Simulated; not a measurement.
# Ag(111) / 4 layers Al(111) / Ag(111): conductance against the span of the density's k-mesh

Aim: how far does the span of the density's k-mesh move the conductance of Ag(111) / 4 layers Al(111) / Ag(111), and what does each rung cost?

Program: an electronic-structure code. Level of theory: plane-wave DFT, PBE, PAW files; ballistic transport by layer matching (Landauer), zero bias. Results are calculated unless marked as measured.

Most raw output is cut from this account.

### 1. Starting point

The cell holds 12 atoms: 8 Ag and 4 Al. Its edges and angles: a = 2.889 Å, b = 2.889 Å, c = 28.048 Å, α = 90.0°, β = 90.0°, γ = 120.0°. It derives from Ag and Al. Regions: lead, 8 atoms (8 Ag); films, 4 atoms (4 Al). The structure is stacked along c, and the current runs across the ab planes.

### 2. Rung 1

This rung of a ladder sets the span of the density's k-mesh to 8 Å, coarser than advised. Energies from -0.27 to 0.27 eV in steps of 0.036 eV cover the slope of the Fermi function at 300 K, so the program can form a conductance.

The input, input.yaml:

```yaml
crystal:
  lattice:
    - [2.8893797293, 0.0, 0.0]
    - [-1.4446898646, 2.5022762467, 0.0]
    - [0.0, 0.0, 28.0476291493]
  atoms:
    - { symbol: Ag, position: [0.0, 0.0, 0.0420564722] }
    - { symbol: Ag, position: [0.3333333333, 0.6666666667, 0.1261694165] }
    - { symbol: Ag, position: [0.6666666667, 0.3333333333, 0.2102823609] }
    - { symbol: Ag, position: [0.0, 0.0, 0.2943953052] }
    - { symbol: Al, position: [0.3333333333, 0.6666666667, 0.3773388331] }
    - { symbol: Al, position: [0.6666666667, 0.3333333333, 0.4591129444] }
    - { symbol: Al, position: [0.0, 0.0, 0.5408870556] }
    - { symbol: Al, position: [0.3333333333, 0.6666666667, 0.6226611669] }
    - { symbol: Ag, position: [0.6666666667, 0.3333333333, 0.7056046948] }
    - { symbol: Ag, position: [0.0, 0.0, 0.7897176391] }
    - { symbol: Ag, position: [0.3333333333, 0.6666666667, 0.8738305835] }
    - { symbol: Ag, position: [0.6666666667, 0.3333333333, 0.9579435278] }
kpoints:
  mp_grid: { grid: [4, 4, 1] }
hamiltonian:
  xc: pbe
scf:
  occupations: { method: fermi_dirac, width: 0.1 }
output:
  transmission:
    leads: [[0, 1]]
    kmesh: [18, 18]
    e_range: [-0.27, 0.27]
    de: 0.036
```

Launch:

```
> dft run input.yaml --threads 4 --pin off --max-ram 8192MiB --backend cpu --events-out ev --progress --plain --runs-dir out
```

Wall time 9.6 s (4 threads of Intel Xeon Platinum 8488C (Sapphire Rapids), shared host); peak memory 0.64 GiB.

The run finished; it serves as a test, and its numbers are not taken as the result.

### 3. Rung 2

This rung of a ladder sets the span of the density's k-mesh to 12 Å, coarser than advised.

input.yaml: that of step 2 with these lines changed.

```diff
@@ -19,3 +19,3 @@
 kpoints:
-  mp_grid: { grid: [4, 4, 1] }
+  mp_grid: { grid: [5, 5, 1] }
 hamiltonian:
```

It took 9.1 s on 4 threads; peak memory 0.72 GiB.

The run finished; it serves as a test, and its numbers are not taken as the result.

### 4. Rung 3

This rung of a ladder sets the span of the density's k-mesh to 18 Å.

input.yaml: that of step 3 with these lines changed.

```diff
@@ -19,3 +19,3 @@
 kpoints:
-  mp_grid: { grid: [5, 5, 1] }
+  mp_grid: { grid: [8, 8, 1] }
 hamiltonian:
```

Elapsed: 11 s, on 4 threads; peak memory 0.76 GiB.

This step gave:

```yaml
free_energy: -62874.5148 eV
energy_at_zero_smearing: -62874.4558 eV
fermi_energy: 14.27 eV
cell_area: 7.230 Å²
step_of_the_lead_s_potential: 18.9 meV
ballistic_conductance_of_the_lead: 8.64e14 S/m²
estimated_errors_of_the_lead_s_conductance: 0, 7.8, 0.1 % (band edges, k-mesh, distance from neutral)
lead_conductance_per_cell: 0.8061 G₀
conductance_of_the_junction: 7.48e14 S/m²
junction_conductance_per_cell: 0.6982 G₀
estimated_errors_of_the_junction_s_conductance: 0, 0, 8.5, 1.1, 0.6 % (energy step, band edges, k-mesh, leads' steps, distance from neutral)
area_resistance_that_the_stack_adds_contact_term_taken_off_spin_by_spin: 0.1789 fΩ m²
```

Per spin. Table of transmission, zone mean by energy, zero at the Fermi level:

| energy (eV) | transmission, zone mean |
| --- | --- |
| -0.270 | 0.741 |
| -0.234 | 0.739 |
| -0.198 | 0.735 |
| -0.162 | 0.729 |
| -0.126 | 0.717 |
| -0.090 | 0.705 |
| -0.054 | 0.702 |
| -0.018 | 0.699 |
| 0.018 | 0.697 |
| 0.054 | 0.695 |
| 0.090 | 0.693 |
| 0.126 | 0.691 |
| 0.162 | 0.688 |
| 0.198 | 0.683 |
| 0.234 | 0.677 |
| 0.270 | 0.671 |

The lead's potential steps by 19 meV from period to period, small in itself. The program estimates the junction's conductance to 8.5 % from the k-mesh, 0.6 % from the leads' distance from neutral and 1.1 % from their steps.

### 5. Rung 4

This rung of a ladder sets the span of the density's k-mesh to 27 Å.

input.yaml: that of step 4 with these lines changed.

```diff
@@ -19,3 +19,3 @@
 kpoints:
-  mp_grid: { grid: [8, 8, 1] }
+  mp_grid: { grid: [11, 11, 1] }
 hamiltonian:
```

It took 11 s on 4 threads; peak memory 0.82 GiB.

Numbers from this step:

```
free energy                                                                : -62874.5840 eV
energy at zero smearing                                                    : -62874.5342 eV
Fermi energy                                                               : 14.38 eV
step of the lead's potential                                               : 12.2 meV
ballistic conductance of the lead                                          : 8.63e14 S/m²
estimated errors of the lead's conductance                                 : 0, 7.8, 0 % (band edges, k-mesh, distance from neutral)
lead conductance per cell                                                  : 0.8055 G₀
conductance of the junction                                                : 7.43e14 S/m²
junction conductance per cell                                              : 0.6938 G₀
estimated errors of the junction's conductance                             : 0, 0, 8.5, 0.9, 1 % (energy step, band edges, k-mesh, leads' steps, distance from neutral)
area resistance that the stack adds (contact term taken off, spin by spin) : 0.1866 fΩ m²
```

The conductance of the junction is 7.4e14 S/m², 0.63 % under the 7.5e14 S/m² of the last finished run, within the error estimates, leads' steps apart, of 8.5 and 8.5 %.

### 6. Rung 5

This rung of a ladder sets the span of the density's k-mesh to 40 Å.

input.yaml: that of step 5 with these lines changed.

```diff
@@ -19,3 +19,3 @@
 kpoints:
-  mp_grid: { grid: [11, 11, 1] }
+  mp_grid: { grid: [16, 16, 1] }
 hamiltonian:
```

Run time: 15 s. Hardware: 4 threads; peak memory 0.96 GiB; 54 s of CPU time.

This step gave:

| Quantity | Value |
| --- | --- |
| free energy | -62874.5805 eV |
| energy at zero smearing | -62874.5320 eV |
| Fermi energy | 14.30 eV |
| step of the lead's potential | 10.6 meV |
| ballistic conductance of the lead | 8.64e14 S/m² |
| lead conductance per cell | 0.8058 G₀ |
| junction conductance per cell | 0.6931 G₀ |
| estimated errors of the junction's conductance | 0, 0, 8.5, 0.7, 0.3 % (energy step, band edges, k-mesh, leads' steps, distance from neutral) |
| area resistance that the stack adds (contact term taken off, spin by spin) | 0.1883 fΩ m² |

The conductance of the junction is 7.4e14 S/m², 0.10 % under the 7.4e14 S/m² of the last finished run, within the error estimates, leads' steps apart, of 8.5 and 8.5 %.

### 7. Rung 6

This rung of a ladder sets the span of the density's k-mesh to 60 Å.

input.yaml: that of step 6 with these lines changed.

```diff
@@ -19,3 +19,3 @@
 kpoints:
-  mp_grid: { grid: [16, 16, 1] }
+  mp_grid: { grid: [24, 24, 1] }
 hamiltonian:
```

Run time: 21 s. Hardware: 4 threads; peak memory 1.2 GiB.

Numbers from this step:

```
free energy                                                                : -62874.5620 eV
energy at zero smearing                                                    : -62874.5056 eV
Fermi energy                                                               : 14.33 eV
step of the lead's potential                                               : 3.4 meV
ballistic conductance of the lead                                          : 8.63e14 S/m²
lead conductance per cell                                                  : 0.8056 G₀
conductance of the junction                                                : 7.44e14 S/m²
junction conductance per cell                                              : 0.6939 G₀
estimated errors of the junction's conductance                             : 0, 0, 8.6, 0.2, 0.1 % (energy step, band edges, k-mesh, leads' steps, distance from neutral)
area resistance that the stack adds (contact term taken off, spin by spin) : 0.1864 fΩ m²
```

The conductance of the junction is 7.4e14 S/m², 0.11 % over the 7.4e14 S/m² of the last finished run, within the error estimates, leads' steps apart, of 8.5 and 8.6 %.

### 8. The ladder

Times are for 4 threads of Intel Xeon Platinum 8488C (Sapphire Rapids), shared host. The runs compared:

| no. | rung (Å) | conductance of the junction (S/m²) | area resistance that the stack adds (contact term taken off, spin by spin) (fΩ m²) | time | memory (GiB) |
| --- | --- | --- | --- | --- | --- |
| 1 | 18 | 7.48e14 | 0.1789 | 11 s | 0.76 |
| 2 | 27 | 7.43e14 | 0.1866 | 11 s | 0.82 |
| 3 | 40 | 7.43e14 | 0.1883 | 15 s | 0.96 |
| 4 | 60 | 7.44e14 | 0.1864 | 21 s | 1.2 |

The runs together. Table of transmission, zone mean by energy, zero at the Fermi level:

| energy (eV) | 18 | 27 | 40 | 60 |
| --- | --- | --- | --- | --- |
| -0.270 | 0.741 | 0.732 | 0.735 | 0.739 |
| -0.234 | 0.739 | 0.720 | 0.730 | 0.731 |
| -0.198 | 0.735 | 0.707 | 0.719 | 0.718 |
| -0.162 | 0.729 | 0.703 | 0.706 | 0.704 |
| -0.126 | 0.717 | 0.701 | 0.700 | 0.701 |
| -0.090 | 0.705 | 0.699 | 0.697 | 0.699 |
| -0.054 | 0.702 | 0.696 | 0.695 | 0.696 |
| -0.018 | 0.699 | 0.695 | 0.694 | 0.695 |
| 0.018 | 0.697 | 0.693 | 0.692 | 0.693 |
| 0.054 | 0.695 | 0.691 | 0.691 | 0.692 |
| 0.090 | 0.693 | 0.688 | 0.689 | 0.689 |
| 0.126 | 0.691 | 0.682 | 0.686 | 0.686 |
| 0.162 | 0.688 | 0.675 | 0.681 | 0.680 |
| 0.198 | 0.683 | 0.668 | 0.675 | 0.674 |
| 0.234 | 0.677 | 0.664 | 0.670 | 0.668 |
| 0.270 | 0.671 | 0.663 | 0.666 | 0.664 |

### 9. Results

```json
{"conductance, span of the density's k-mesh 18": "0.7482×10¹⁵ S/m²", "conductance, span of the density's k-mesh 27": "0.7435×10¹⁵ S/m²", "conductance, span of the density's k-mesh 40": "0.7427×10¹⁵ S/m²", "conductance, span of the density's k-mesh 60": "0.7436×10¹⁵ S/m²"}
```

In words: Over the ladder the conductance spans 7.2 %. Distance from the last rung (60, 21 s): 8: 2.9 % in 9.6 s; 12: 4.0 % in 9.1 s; 18: 0.62 % in 11 s; 27: 0.013 % in 11 s; 40: 0.11 % in 15 s. From 18 on, every rung lies within 2 % of the last, at 51 % of its time. The area resistance, a difference of two terms and so more sensitive, spans 0.179 to 0.188 fΩ m² over the rungs at advised settings. The last rung is a reference, not a proven limit, and errors from the settings that all rungs share don't show in this ladder. Among the rungs at advised settings, the program's error estimate for the conductance, leads' steps apart, is near 8.6 %. Al(111) is stretched by 0.94 % in plane to fit Ag(111), at its own atomic volume.

[Logs are printed without paths, hosts, clocks, repeated set-up lines and the standing remarks that a program may print on its own settings, such as how far it seeks lower states.]

[Hosts, paths, dates, database ids (printed as entryN), source tags and the programs' standing remarks are cut or masked in the printed files.]
